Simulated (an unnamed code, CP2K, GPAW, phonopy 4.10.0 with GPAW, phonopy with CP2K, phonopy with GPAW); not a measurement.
# BaAl3 (Pm-3m): modes at Γ in several programs, part 2 of 3

Is this structure of BaAl3 (Pm-3m) stable at the zone centre, and do the programs agree?

unnamed code; DFT PBEsol, scalar-relativistic, plane waves, PAW (first level; the others are named where they enter).

So far. Step 4 (Relaxation): Little changed from the start: no atom moved by 0.005 Å and no cell edge by 0.1 %. Step 5 (Tight relaxation): The pressure is down to 0.001 GPa, small enough for phonons.

The structure was built from a prototype and need not be the compound's stable phase.

## (6) Reference phonons by linear response

Linear response needs no supercell and no finite shift, so it serves as the reference.

The input, input.yaml:

```yaml
crystal:
  lattice:
    - [4.6056243419, 0.0, 0.0]
    - [0.0, 4.6056243419, 0.0]
    - [0.0, 0.0, 4.6056243419]
  atoms:
    - { symbol: Ba, position: [0.0, 0.0, 0.0] }
    - { symbol: Al, position: [0.0, 0.5, 0.5] }
    - { symbol: Al, position: [0.5, 0.0, 0.5] }
    - { symbol: Al, position: [0.5, 0.5, 0.0] }
kpoints:
  mp_grid: { grid: [8, 8, 8] }
hamiltonian:
  xc: pbesol
scf:
  occupations: { method: fermi_dirac, width: 0.1 }
output:
  eigenvalues: true
phonons:
  method: dfpt
```

Command:

```
$ dft run input.yaml --threads 2 --pin off --max-ram 5120MiB --backend cpu --events-out ev --progress --plain --runs-dir out
```

Numbers of over 12 decimals in the logs are rounded to 6 here.

The program printed:

```text
zone centre: on kpoints.mp_grid the ground state, and the responses unless they are solved on pairs of k-points, stand on 125 of the mesh's 512 k-points, reduced under 8 symmetry operations, with k and −k counted as one. Each operation leaves every solved displacement unchanged or reverses it
[...]
Crystal: 4 atoms, lattice volume = 97.693 Å³
Basis set: ecut = 420 eV, 1935 PW (Γ), exchange–correlation on 64×64×64 points (8 copies of the dense FFT grid, shifted against one another)
Bands: 14, of which v1, the nominal top of the filled ones, is band 10 counted from 1 (9 counted from 0)
Symmetry: 48 space group operations
k-points: 125 of 512 (irreducible under 8 space group operations)
[...]
SCF iter   1: F=—  HF=-7435.714545 eV  |F-HF|=—  |Δ(HF+E_count)|=         —  Δρ=2.00e-3  dr2=4.65e-3  ethr=1.77e-3  ⟨swp⟩=6.9  Hψ=12363  notcnv=0
[...]
SCF iter   8: F=-7435.713539 eV  HF=-7435.713539 eV  |F-HF|=7.28e-12  |Δ(HF+E_count)|=  4.00e-11  Δρ=8.22e-8  dr2=6.83e-12  ethr=1.00e-12  ⟨swp⟩=4.1  Hψ=8659  notcnv=0
SCF 1 converged in 8 iterations: F = -7435.713539 eV  dr2 = 6.83e-12
[...]
DFPT response loops at Γ: preconditioner auto → Kerker (q_TF=auto, 2.077 Å⁻¹) (partly filled bands, converged f_vac=0.000); β = 1.00, the filter's whole step (`scf.mixing.beta` (0.50) is not read by the response loops under this deck's `scf.mixing.preconditioner`; to damp them name `kerker` or `kerker_dos`, under which they read `scf.mixing.beta`, and type it under 1.00, their step now; both keys bind the ground state too); Broyden in place of MSR1
SCF converged after 8 iterations
Free energy (F): -7435.713539 eV
[...]
Internal energy: -7435.625220 eV  (E = F + TS)
E sigma→0 (E₀):  -7435.669379 eV
Entropy (-TS):   -0.088318 eV (-22.080 meV/atom)
Fermi energy:    7.153587 eV
[...]
--- Band table (eV; the first three rows and the last of 125) ---
  k-point 0: bands = [... 6 lower, 4.6373, 6.7124, 6.7124, 6.7124, 10.0140, 10.0140, 10.0140, 10.1765]
  k-point 1: bands = [... 6 lower, 4.7425, 6.6285, 6.6285, 6.8556, 9.4092, 9.4092, 9.5429, 10.0857]
  k-point 2: bands = [... 6 lower, 5.0569, 6.4078, 6.4078, 7.4591, 8.3187, 9.0511, 9.0511, 10.2838]
  k-point 124: bands = [... 6 lower, 2.7994, 4.0881, 6.8922, 6.8922, 6.8922, 11.1767, 12.5321, 12.5321]
--- Phonons (Γ-DFPT): 3 representative perturbations + reference, on 125 of 512 k-points (Σ response iterations 9) ---
  k mesh reduced under 8 symmetry operations, with k and −k counted as one. Each operation leaves every solved displacement unchanged or reverses it
  ASR residual: 1.034e-4 → 0.000e0 eV/Å²; symmetrization residual: 4.617e-7 eV/Å²
  ASR residual per site (eV/Å²): 1.03e-4 1.28e-5 1.28e-5 1.28e-5
  Γ frequencies (cm⁻¹): -67.30 -67.30 -67.30 0.00 0.00 0.00 158.95 158.95 158.95 204.57 204.57 204.57
  non-analytic LO–TO correction: not included (Born effective charges unavailable; polar crystals: no LO–TO splitting at Γ)
```

The job ended after 28 s (2 threads of Arm Neoverse V1, shared host; peak memory 0.96 GiB; 54 s of CPU time).

Numbers from this step:

- sum-rule residual before enforcement: 1.03e-4 eV/Å²
- highest optical zone-centre mode (no LO-TO term): 204.6 cm⁻¹
- lowest optical zone-centre mode: -67.3 cm⁻¹

No LO-TO term; unit eigenvectors of the mass-weighted matrix. Modes at Γ, with each element's share of the kinetic energy (negative means imaginary):

| mode | frequency (cm⁻¹) | symmetry | Ba % | Al % |
| --- | --- | --- | --- | --- |
| 1 | -67.3 | T1u | 5 | 95 |
| 2 | -67.3 | T1u | 5 | 95 |
| 3 | -67.3 | T1u | 5 | 95 |
| 4 | 0.0 | T1u | 63 | 37 |
| 5 | 0.0 | T1u | 63 | 37 |
| 6 | 0.0 | T1u | 63 | 37 |
| 7 | 158.9 | T2u | 0 | 100 |
| 8 | 158.9 | T2u | 0 | 100 |
| 9 | 158.9 | T2u | 0 | 100 |
| 10 | 204.6 | T1u | 32 | 68 |
| 11 | 204.6 | T1u | 32 | 68 |
| 12 | 204.6 | T1u | 32 | 68 |

Displacements in mode 1 (-67.3 cm⁻¹), the largest set to 1:
```
Ba1  0.00 -0.11  0.03
Al2  0.00 -0.22  0.06
Al3  0.00  1.00  0.06
Al4  0.00 -0.22 -0.28
```

Displacements in mode 10 (204.6 cm⁻¹), the largest set to 1:
```
Ba1  0.00 -0.43 -0.16
Al2  0.00  1.00  0.37
Al3  0.00  0.20  0.37
Al4  0.00  1.00  0.08
```

The lowest optical mode at Γ is imaginary, 67i cm⁻¹.

## (7) Relaxing the cell, GPAW LDA

A level has its own equilibrium cell, which is sought here; levels that aren't relaxed below take the first one's cell. Plane waves don't move with the atoms and converge with the cutoff; the PAW setups add fixed atomic parts.

This step: DFT LDA, scalar-relativistic, plane waves, GPAW PAW setups (GPAW 26.7.0).

The input, relax.py:

```python
import os
import numpy as np
from ase.io import read, write
from gpaw import GPAW, PW, FermiDirac
from ase.constraints import FixSymmetry
from ase.optimize import BFGS
from ase.filters import FrechetCellFilter

def calculator(label):
    return GPAW(mode=PW(400), xc='LDA', kpts={'size': (8, 8, 8), 'gamma': True}, occupations=FermiDirac(0.1),
                convergence={'forces': 1e-4, 'density': 1e-7}, maxiter=200, txt=label + '.txt')

atoms = read('POSCAR')
atoms.set_constraint(FixSymmetry(atoms, symprec=1e-3))
atoms.calc = calculator('relax')
opt = BFGS(FrechetCellFilter(atoms), trajectory='relax.traj')
if not opt.run(fmax=0.002, steps=80):
    raise RuntimeError('relaxation not converged')
print('cell', atoms.cell.cellpar().round(4), 'volume per atom', round(atoms.get_volume() / len(atoms), 4))
```

The input, POSCAR:

```
Ba Al
 1.0000000000000000
     4.6056243419181460    0.0000000000000000    0.0000000000000000
     0.0000000000000000    4.6056243419181460    0.0000000000000000
     0.0000000000000000    0.0000000000000000    4.6056243419181460
 Ba  Al 
   1   3
Direct
 -0.0000000000000000  0.0000000000000000  0.0000000000000000
  0.0000000000000000  0.5000000000000000  0.5000000000000000
  0.5000000000000000 -0.0000000000000000  0.5000000000000000
  0.5000000000000000  0.5000000000000000  0.0000000000000000
```

Command:

```
$ mpirun -n 2 gpaw python relax.py
```

The program printed:

```text
[clock times left out]
Step          Energy          fmax
BFGS:    0      -14.260475        0.112311
BFGS:    1      -14.260979        0.104743
BFGS:    2      -14.264253        0.001993
cell [ 4.5783  4.5783  4.5783 90.     90.     90.    ] volume per atom 23.9911
cell [ 4.5783  4.5783  4.5783 90.     90.     90.    ] volume per atom 23.9911
```

Step by step:

| step | energy less that of the first step (eV) | volume (Å³) |
| --- | --- | --- |
| 1 | 0.0000 | 97.69 |
| 2 | -0.0005 | 97.58 |
| 3 | -0.0038 | 95.96 |

```csv
"conventional cell, symmetrised",before,after,change
a (Å),4.606,4.578,-0.6 %
b (Å),4.606,4.578,-0.6 %
c (Å),4.606,4.578,-0.6 %
volume (Å³/atom),24.42,23.99,-1.8 %
```

The relaxed structure:

```xyz
4
Lattice="4.5783 0.0000 0.0000 0.0000 4.5783 0.0000 0.0000 0.0000 4.5783" Properties=species:S:1:pos:R:3 pbc="T T T"
Ba    0.0000    0.0000    0.0000
Al    0.0000    2.2891    2.2891
Al    2.2891    0.0000    2.2891
Al    2.2891    2.2891    0.0000
```

Numbers from this step:

```
volume per atom : 23.99 Å³
```

Its volume is 1.8 % below that of the first level.

## (8) Forces on displaced atoms, GPAW LDA (own cell)

At the zone centre all cells move alike, so single atoms of the unit cell are moved, by 0.02 Å along the few directions that symmetry leaves unlike.

The input, forces.py:

```python
import os
import numpy as np
from ase.io import read, write
from gpaw import GPAW, PW, FermiDirac
from glob import glob
from ase.parallel import parprint, world

def calculator(label):
    return GPAW(mode=PW(400), xc='LDA', kpts={'size': (8, 8, 8), 'gamma': True}, occupations=FermiDirac(0.1),
                convergence={'forces': 1e-4, 'density': 1e-7}, maxiter=200, txt=label + '.txt')

forces = []
for name in sorted(glob('POSCAR-*')):
    atoms = read(name, format='vasp')
    atoms.calc = calculator(name.replace('POSCAR', 'disp'))
    forces.append(atoms.get_forces())
    parprint(name, 'energy', round(atoms.get_potential_energy(), 6), 'eV  largest force', round(float(abs(forces[-1]).max()), 5), 'eV/A', flush=True)
if world.rank == 0:
    np.save('forces.npy', np.array(forces))
```

The input, POSCAR:

```
Ba Al
 1.0000000000000000
     4.5782901999999988    0.0000000000000000    0.0000000000000000
     0.0000000000000000    4.5782901999999988    0.0000000000000000
     0.0000000000000000    0.0000000000000000    4.5782901999999988
 Ba  Al 
   1   3
Direct
  0.0000000000000000  0.0000000000000000  0.0000000000000000
  0.0000000000000000  0.5000000000000000  0.5000000000000000
  0.5000000000000000  0.0000000000000000  0.5000000000000000
  0.5000000000000000  0.5000000000000000  0.0000000000000000
```

The input, displace.py:

```python
import phonopy
from phonopy.interface.calculator import read_crystal_structure, write_supercells_with_displacements

cell, info = read_crystal_structure('POSCAR', interface_mode='vasp')
ph = phonopy.Phonopy(cell, supercell_matrix=[1, 1, 1], primitive_matrix='P')
ph.generate_displacements(distance=0.02)
write_supercells_with_displacements('vasp', ph.supercell, ph.supercells_with_displacements)
ph.save('phonopy_disp.yaml')
print(len(ph.supercells_with_displacements), 'displaced supercells of', len(ph.supercell), 'atoms')
```

Command:

```
$ python displace.py
$ mpirun -n 2 gpaw python forces.py
```

The program printed:

```text
POSCAR-001 energy -14.219004 eV  largest force 0.13572 eV/A
POSCAR-002 energy -14.220134 eV  largest force 0.04534 eV/A
```

The largest force components lie between 0.045 and 0.14 eV/Å.

## (9) From forces to phonons, GPAW LDA (own cell)

Forces over shifts give the constants, symmetry fills in the rest, and the drift of the forces is removed so that the acoustic modes vanish at Γ.

The input, phonons.py:

```python
import numpy as np
import phonopy

ph = phonopy.load('phonopy_disp.yaml', produce_fc=False, is_nac=False)
f = np.load('forces.npy')
ph.forces = f - f.mean(axis=1, keepdims=True)
ph.produce_force_constants()
ph.symmetrize_force_constants()
ph.run_qpoints([[0, 0, 0]])
print('THz', np.round(ph.qpoints.frequencies[0], 3))
ph.set_irreps([0, 0, 0], degeneracy_tolerance=0.05)
ph.show_irreps()
```

Command:

```
$ python phonons.py
```

The program printed:

```text
THz [-2.137 -2.137 -2.137  0.     0.     0.     4.774  4.774  4.774  6.231
  6.231  6.231]

-------------------------------
  Irreducible representations
-------------------------------
q-point: [0. 0. 0.]
Point group: m-3m
Point group at q-point: m-3m

Original rotation matrices:

     1         2         3         4         5         6
 --------  --------  --------  --------  --------  --------
  1  0  0  -1  0  0   0 -1  0   0  1  0  -1  0  0   1  0  0
  0  1  0   0 -1  0   1  0  0  -1  0  0   0 -1  0   0  1  0
  0  0  1   0  0 -1   0  0  1   0  0 -1   0  0  1   0  0 -1

     7         8         9        10        11        12
 --------  --------  --------  --------  --------  --------
  0  1  0   0 -1  0   1  0  0  -1  0  0   0 -1  0   0  1  0
 -1  0  0   1  0  0   0 -1  0   0  1  0  -1  0  0   1  0  0
  0  0  1   0  0 -1   0  0 -1   0  0  1   0  0 -1   0  0  1

    13        14        15        16        17        18
 --------  --------  --------  --------  --------  --------
 -1  0  0   1  0  0   0  1  0   0 -1  0   0  0  1   0  0 -1
  0  1  0   0 -1  0   1  0  0  -1  0  0   1  0  0  -1  0  0
  0  0 -1   0  0  1   0  0 -1   0  0  1   0  1  0   0 -1  0

    19        20        21        22        23        24
 --------  --------  --------  --------  --------  --------
  0  0  1   0  0 -1   0  0  1   0  0 -1   0  0  1   0  0 -1
  0 -1  0   0  1  0  -1  0  0   1  0  0   0  1  0   0 -1  0
  1  0  0  -1  0  0   0 -1  0   0  1  0  -1  0  0   1  0  0

    25        26        27        28        29        30
 --------  --------  --------  --------  --------  --------
  0  0 -1   0  0  1   0  0 -1   0  0  1   0  0 -1   0  0  1
  1  0  0  -1  0  0   0 -1  0   0  1  0  -1  0  0   1  0  0
  0 -1  0   0  1  0  -1  0  0   1  0  0   0  1  0   0 -1  0

    31        32        33        34        35        36
 --------  --------  --------  --------  --------  --------
  0  0 -1   0  0  1   0  1  0   0 -1  0   1  0  0  -1  0  0
[...]
37        38        39        40        41        42
 --------  --------  --------  --------  --------  --------
[...]
43        44        45        46        47        48
 --------  --------  --------  --------  --------  --------
[...]
Transformation matrix:

 1.000  0.000  0.000
 0.000  1.000  0.000
 0.000  0.000  1.000

Rotation matrices after transformation matrix:

     E         i        C4        S4       C4^2       sgh
 --------  --------  --------  --------  --------  --------
[...]
C4        S4       C4^2       sgh       C2        sgd
 --------  --------  --------  --------  --------  --------
[...]
C4^2       sgh       C2        sgd       C3        S6
 --------  --------  --------  --------  --------  --------
[...]
C2        sgd       C3        S6        C4        S4
 --------  --------  --------  --------  --------  --------
[...]
C3        S6        C2        sgd       C3        S6
 --------  --------  --------  --------  --------  --------
[...]
C4        S4        C3        S6        C4        S4
 --------  --------  --------  --------  --------  --------
[...]
0  1  0   0 -1  0   0  0  1   0  0 -1   0  0  1   0  0 -1
  1  0  0  -1  0  0   1  0  0  -1  0  0   0 -1  0   0  1  0

    C3        S6        C2        sgd       C3        S6
 --------  --------  --------  --------  --------  --------
  0 -1  0   0  1  0  -1  0  0   1  0  0   0 -1  0   0  1  0
  0  0  1   0  0 -1   0  0  1   0  0 -1   0  0 -1   0  0  1
 -1  0  0   1  0  0   0  1  0   0 -1  0   1  0  0  -1  0  0

    C2        sgd       C3        S6        C4        S4
 --------  --------  --------  --------  --------  --------
 -1  0  0   1  0  0   0  1  0   0 -1  0   1  0  0  -1  0  0
  0  0 -1   0  0  1   0  0 -1   0  0  1   0  0 -1   0  0  1
  0 -1  0   0  1  0  -1  0  0   1  0  0   0  1  0   0 -1  0

Character table:

  1 (  -2.137): T1u
    ( 3,   0.0) ( 3, 180.0) ( 1,   0.0) ( 1, 180.0) ( 1, 180.0) ( 1,   0.0)
    ( 1,   0.0) ( 1, 180.0) ( 1, 180.0) ( 1,   0.0) ( 1, 180.0) ( 1,   0.0)
    ( 1, 180.0) ( 1,   0.0) ( 1, 180.0) ( 1,   0.0) ( 0,   0.0) ( 0,   0.0)
    ( 1, 180.0) ( 1,   0.0) ( 0,   0.0) ( 0,   0.0) ( 1,   0.0) ( 1, 180.0)
    ( 0,   0.0) ( 0,   0.0) ( 1, 180.0) ( 1,   0.0) ( 0,   0.0) ( 0,   0.0)
    ( 1,   0.0) ( 1, 180.0) ( 0,   0.0) ( 0,   0.0) ( 1,   0.0) ( 1, 180.0)
    ( 0,   0.0) ( 0,   0.0) ( 1, 180.0) ( 1,   0.0) ( 0,   0.0) ( 0,   0.0)
    ( 1, 180.0) ( 1,   0.0) ( 0,   0.0) ( 0,   0.0) ( 1,   0.0) ( 1, 180.0)

  4 (  -0.000): T1u
    ( 3,   0.0) ( 3, 180.0) ( 1,   0.0) ( 1, 180.0) ( 1, 180.0) ( 1,   0.0)
    ( 1,   0.0) ( 1, 180.0) ( 1, 180.0) ( 1,   0.0) ( 1, 180.0) ( 1,   0.0)
    ( 1, 180.0) ( 1,   0.0) ( 1, 180.0) ( 1,   0.0) ( 0,   0.0) ( 0,   0.0)
    ( 1, 180.0) ( 1,   0.0) ( 0,   0.0) ( 0,   0.0) ( 1,   0.0) ( 1, 180.0)
    ( 0,   0.0) ( 0,   0.0) ( 1, 180.0) ( 1,   0.0) ( 0,   0.0) ( 0,   0.0)
    ( 1,   0.0) ( 1, 180.0) ( 0,   0.0) ( 0,   0.0) ( 1,   0.0) ( 1, 180.0)
    ( 0,   0.0) ( 0,   0.0) ( 1, 180.0) ( 1,   0.0) ( 0,   0.0) ( 0,   0.0)
    ( 1, 180.0) ( 1,   0.0) ( 0,   0.0) ( 0,   0.0) ( 1,   0.0) ( 1, 180.0)

  7 (   4.774): T2u
[...]
10 (   6.231): T1u
    ( 3,   0.0) ( 3, 180.0) ( 1,   0.0) ( 1, 180.0) ( 1, 180.0) ( 1,   0.0)
    ( 1,   0.0) ( 1, 180.0) ( 1, 180.0) ( 1,   0.0) ( 1, 180.0) ( 1,   0.0)
    ( 1, 180.0) ( 1,   0.0) ( 1, 180.0) ( 1,   0.0) ( 0,   0.0) ( 0,   0.0)
    ( 1, 180.0) ( 1,   0.0) ( 0,   0.0) ( 0,   0.0) ( 1,   0.0) ( 1, 180.0)
    ( 0,   0.0) ( 0,   0.0) ( 1, 180.0) ( 1,   0.0) ( 0,   0.0) ( 0,   0.0)
    ( 1,   0.0) ( 1, 180.0) ( 0,   0.0) ( 0,   0.0) ( 1,   0.0) ( 1, 180.0)
    ( 0,   0.0) ( 0,   0.0) ( 1, 180.0) ( 1,   0.0) ( 0,   0.0) ( 0,   0.0)
    ( 1, 180.0) ( 1,   0.0) ( 0,   0.0) ( 0,   0.0) ( 1,   0.0) ( 1, 180.0)
```

Numbers from this step:

```yaml
highest_optical_zone_centre_mode_no_lo_to_term: 207.8 cm⁻¹
lowest_optical_zone_centre_mode: -71.27 cm⁻¹
```

No LO-TO term; unit eigenvectors of the mass-weighted matrix. Modes at Γ, with each element's share of the kinetic energy (negative means imaginary):

```csv
mode,frequency (cm⁻¹),symmetry,Ba %,Al %
1,-71.3,T1u,5,95
2,-71.3,T1u,5,95
3,-71.3,T1u,5,95
4,0.0,T1u,63,37
5,0.0,T1u,63,37
6,0.0,T1u,63,37
7,159.2,T2u,0,100
8,159.2,T2u,0,100
9,159.2,T2u,0,100
10,207.9,T1u,32,68
11,207.9,T1u,32,68
12,207.9,T1u,32,68
```

The highest optical mode goes from 205 cm⁻¹ in the first level to 208 cm⁻¹, in a cell 1.8 % smaller, which alone would push it that way.

## (10) Side by side: unnamed-code PBEsol and GPAW LDA 400 (own cell)

Both runs label their modes, so like is set beside like.

Worked out from the results:

| Quantity | Value |
| --- | --- |
| root-mean-square difference | 3 cm⁻¹ |
| largest difference | 4 cm⁻¹ |

Optical modes, paired by symmetry label. Frequencies side by side, by row:

```
q (reciprocal lattice)  mode  unnamed PBEsol (cm⁻¹)  GPAW LDA 400 (own cell) (cm⁻¹)
                 0 0 0     1                 -67.3                           -71.3
                 0 0 0     2                 -67.3                           -71.3
                 0 0 0     3                 -67.3                           -71.3
                 0 0 0     7                 158.9                           159.2
                 0 0 0     8                 158.9                           159.2
                 0 0 0     9                 158.9                           159.2
                 0 0 0    10                 204.6                           207.9
                 0 0 0    11                 204.6                           207.9
                 0 0 0    12                 204.6                           207.9
```

The largest difference on the solved modes is 4.0 cm⁻¹, 2.0 % of the first level's highest frequency, on a mode that goes from 67i to 71i cm⁻¹.

## (11) Forces on displaced atoms, CP2K GFN1-xTB

Extended tight binding keeps a minimal basis and fitted matrix elements, to save cost against DFT; its parameters were fitted to molecules.

This step: GFN1-xTB tight binding, periodic (CP2K 2026.2).

The input, forces.py:

```python
import os
import numpy as np
from ase.io import read, write
from ase.calculators.cp2k import CP2K
from glob import glob

INP = '''&FORCE_EVAL
 &DFT
  &QS
   METHOD xTB
   EPS_DEFAULT 1E-12
   &XTB
    GFN_TYPE 1
    DO_EWALD T
    CHECK_ATOMIC_CHARGES F
   &END
  &END
  &POISSON
   &EWALD
    EWALD_TYPE SPME
    ALPHA 1.0
    GMAX 75
   &END
  &END
  &KPOINTS
   SCHEME MONKHORST-PACK 8 8 8
   GAMMA_CENTERED T
  &END
  &SCF
   EPS_SCF 1E-6
   SCF_GUESS ATOMIC
   ADDED_MOS 8
   &DIAGONALIZATION
   &END
   &MIXING
    METHOD BROYDEN_MIXING
    ALPHA 0.2
    NBUFFER 10
   &END
   &SMEAR
    METHOD FERMI_DIRAC
    ELECTRONIC_TEMPERATURE 1160
   &END
  &END
 &END
&END'''

def calculator(label):
    return CP2K(command='mpirun -n 2 cp2k.psmp -s', label=label, xc=None, basis_set=None, basis_set_file=None, potential_file=None,
                pseudo_potential=None, cutoff=None, max_scf=200, poisson_solver=None, stress_tensor=False, print_level='MEDIUM', inp=INP)

forces = []
for name in sorted(glob('POSCAR-*')):
    atoms = read(name, format='vasp')
    atoms.calc = calculator(name.replace('POSCAR', 'disp'))
    forces.append(atoms.get_forces())
    print(name, 'energy', round(atoms.get_potential_energy(), 6), 'eV  largest force', round(float(abs(forces[-1]).max()), 5), 'eV/A', flush=True)
    atoms.calc.close()
np.save('forces.npy', np.array(forces))
```

The input, POSCAR:

```
Ba Al
 1.0000000000000000
     4.6056243419181460    0.0000000000000000    0.0000000000000000
     0.0000000000000000    4.6056243419181460    0.0000000000000000
     0.0000000000000000    0.0000000000000000    4.6056243419181460
 Ba  Al 
   1   3
Direct
 -0.0000000000000000  0.0000000000000000  0.0000000000000000
  0.0000000000000000  0.5000000000000000  0.5000000000000000
  0.5000000000000000 -0.0000000000000000  0.5000000000000000
  0.5000000000000000  0.5000000000000000  0.0000000000000000
```

displace.py, as its differences from that of step 8:

```diff
@@ -5,3 +5,3 @@
 ph = phonopy.Phonopy(cell, supercell_matrix=[1, 1, 1], primitive_matrix='P')
-ph.generate_displacements(distance=0.02)
+ph.generate_displacements(distance=0.03)
 write_supercells_with_displacements('vasp', ph.supercell, ph.supercells_with_displacements)
```

Command:

```
$ python displace.py
$ python forces.py
```

The program printed:

```text
POSCAR-001 energy -113.175944 eV  largest force 0.0792 eV/A
POSCAR-002 energy -113.177019 eV  largest force 0.04267 eV/A
```

The largest force components lie between 0.043 and 0.079 eV/Å.

[end of part 2 of 3]

[Host names and launcher messages were left out of these logs when they were recorded.]

[Logs are printed without paths, hosts, clocks, repeated set-up lines and the standing remarks that a program may print on its own settings, such as how far it seeks lower states.]

[Hosts, paths, dates, database ids (printed as entryN), source tags and the programs' standing remarks are cut or masked in the printed files.]
